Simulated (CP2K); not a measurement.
Two runs for the C K edge of cyanocyclopropane. Run A: CP2K XAS_TDP, all-electron GAPW, PBEh(45%), aug-cc-pVDZ, TDA, no relativity. Run B differs in one setting.

First lines with a strength over 0.0015. A:

| atom | energy (eV) | states | strength, one atom |
| --- | --- | --- | --- |
| C2 (bonded to C and N) | 282.45 | 1 | 0.0536 |
|  | 282.62 | 1 | 0.0547 |
|  | 286.18 | 2 | 0.0039 |
|  | 287.07 | 1 | 0.0041 |
|  | 287.95 | 1 | 0.0045 |
| C3 (bonded to 3 C and H) | 284.86 | 1 | 0.0103 |
|  | 284.98 | 1 | 0.0138 |
|  | 286.05 | 1 | 0.0118 |
|  | 286.42 | 1 | 0.0064 |
|  | 287.36 | 1 | 0.0232 |
| C4 (bonded to 2 C and 2 H), 2 alike | 284.29 | 1 | 0.0339 |
|  | 284.52 | 1 | 0.0122 |
|  | 284.96 | 1 | 0.0155 |
|  | 285.64 | 1 | 0.0039 |
|  | 286.12 | 1 | 0.0035 |

B:

| atom | energy (eV) | states | strength, one atom |
| --- | --- | --- | --- |
| C2 (bonded to C and N) | 289.02 | 1 | 0.0524 |
|  | 289.19 | 1 | 0.0535 |
|  | 292.76 | 2 | 0.0039 |
|  | 293.64 | 1 | 0.0040 |
|  | 294.53 | 1 | 0.0044 |
| C3 (bonded to 3 C and H) | 290.58 | 1 | 0.0101 |
|  | 290.70 | 1 | 0.0135 |
|  | 291.77 | 1 | 0.0115 |
|  | 292.14 | 1 | 0.0063 |
|  | 293.08 | 1 | 0.0228 |
| C4 (bonded to 2 C and 2 H), 2 alike | 290.20 | 1 | 0.0332 |
|  | 290.43 | 1 | 0.0119 |
|  | 290.87 | 1 | 0.0152 |
|  | 291.55 | 1 | 0.0038 |
|  | 292.02 | 1 | 0.0035 |

**Question.** Which was it: the basis, GW2X switched on, the functional, scalar relativity switched on?

GW2X switched on. GW2X shifts an atom's lines together and keeps their spacings. Against PBEh(45%) in aug-cc-pVDZ, the leading lines move by +6.57 eV (C2, to 289.02), +5.72 eV (C3, to 290.58) and +5.91 eV (C4, to 290.20).

Measured cost of the runs behind these results (CP2K, core-level spectrum, PBEh(45%), all-electron, C4H5N, 10 atoms, basis aug-cc-pVDZ): 2 runs, 27 to 74 s each, on 2 threads of Arm Neoverse V1, shared host.

[Hosts, paths, dates, database ids (printed as entryN), source tags and the programs' standing remarks are cut or masked in the printed files.]
